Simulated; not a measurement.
Computed results, one entry a study.

### Lattice dynamics of SnCl2 monolayer (1T)

The cell holds 3 atoms: 1 Sn and 2 Cl. Cell: a = 4.297 Å, b = 4.297 Å, c = 29.200 Å, α = 90.0°, β = 90.0°, γ = 120.0°. Vacuum lies along c.

* method: DFT PBE, scalar-relativistic, plane waves, PAW
* program: unnamed code
* settings of one run: cutoff 420 eV, 9×9×1 k-mesh, 3×3×1 q-mesh, fixed occupations
* cost: 2 runs, 3.8 min in all on 8 threads of Arm Neoverse V2, shared host (the runs of this entry)
* notes: Values taken over the cell’s volume include its vacuum. The program’s warnings: phonon interpolation lacks quadrupole term, symmetry narrowed by fft grid and vibrations at or below zero. In a sheet or slab the interpolated bending branch near Γ is rough, since the rotational sum rule isn’t imposed. Spin-orbit coupling is left out, which can matter for the heavy elements here. The starting cell was built on a prototype and not taken from a measurement. These are harmonic frequencies at zero temperature: anharmonic shifts, linewidths and thermal expansion are left out.
* space group (within 0.01 Å): P-3m1
* area per atom: 5.33 Å²
* gap on the k-mesh: 2.38 eV
* highest optical mode at the zone centre (no LO-TO term): 195 cm⁻¹
* lowest optical zone-centre mode: 35.2 cm⁻¹
* largest Born charge (third of the trace): 2.94 e
* lowest mode on the q mesh (acoustic modes at Γ apart): -70.0 cm⁻¹
* highest frequency on the path or at a solved wavevector: 195 cm⁻¹
* imaginary modes on the 3×3×1 q mesh: yes

Modes are clearly imaginary (beyond 10i cm⁻¹) at 2 of the 3 irreducible wavevectors, most at q = (0.333, 0.333, 0) (70.0i cm⁻¹), so this structure is not a minimum of the energy. Without the field, the optical modes at Γ span 35 to 195 cm⁻¹.

**SnSe2 monolayer (1T): from the cell to its phonons**

The cell holds 3 atoms: 1 Sn and 2 Se. Cell: a = 3.868 Å, b = 3.868 Å, c = 29.927 Å, α = 90.0°, β = 90.0°, γ = 120.0°. Vacuum lies along c.

```xyz
3
Lattice="3.8685 0.0000 0.0000 -1.9342 3.3502 0.0000 0.0000 0.0000 29.9272" Properties=species:S:1:pos:R:3
Sn    0.0000    0.0000   10.0000
Se    0.0000    2.2335   11.5950
Se    1.9342    1.1167    8.4050
```

* method: DFT PBE, scalar-relativistic, plane waves, PAW
* program: unnamed code
* settings of one run: cutoff 420 eV, 9×9×1 k-mesh, 3×3×1 q-mesh, fixed occupations
* cost: 2 runs, 12 min in all on 8 threads of Arm Neoverse V2, shared host (the runs of this entry)
* notes: Values taken over the cell’s volume include its vacuum. The program’s warnings: phonon interpolation lacks quadrupole term, symmetry narrowed by fft grid and vibrations at or below zero. In a sheet or slab the interpolated bending branch near Γ is rough, since the rotational sum rule isn’t imposed. Spin-orbit coupling is left out, which can matter for the heavy elements here. The starting cell was built on a prototype and not taken from a measurement. These are harmonic frequencies at zero temperature: anharmonic shifts, linewidths and thermal expansion are left out.
* space group (within 0.01 Å): P-3m1
* area per atom: 4.32 Å²
* gap on the k-mesh: 0.846 eV
* highest optical mode at the zone centre (no LO-TO term): 248 cm⁻¹
* lowest optical zone-centre mode: 104 cm⁻¹
* largest Born charge (third of the trace): 3.42 e
* lowest mode on the q mesh (acoustic modes at Γ apart): 41.7 cm⁻¹
* highest frequency on the path or at a solved wavevector: 248 cm⁻¹
* imaginary modes on the 3×3×1 q mesh: none

No mode is imaginary at the 3 irreducible wavevectors solved, but between them the interpolated path dips to 15.8i cm⁻¹, so stability is not settled. Without the field, the optical modes at Γ span 104 to 248 cm⁻¹.

[Logs are printed without paths, hosts, clocks, repeated set-up lines and the standing remarks that a program may print on its own settings, such as how far it seeks lower states.]

[Hosts, paths, dates, database ids (printed as entryN), source tags and the programs' standing remarks are cut or masked in the printed files.]
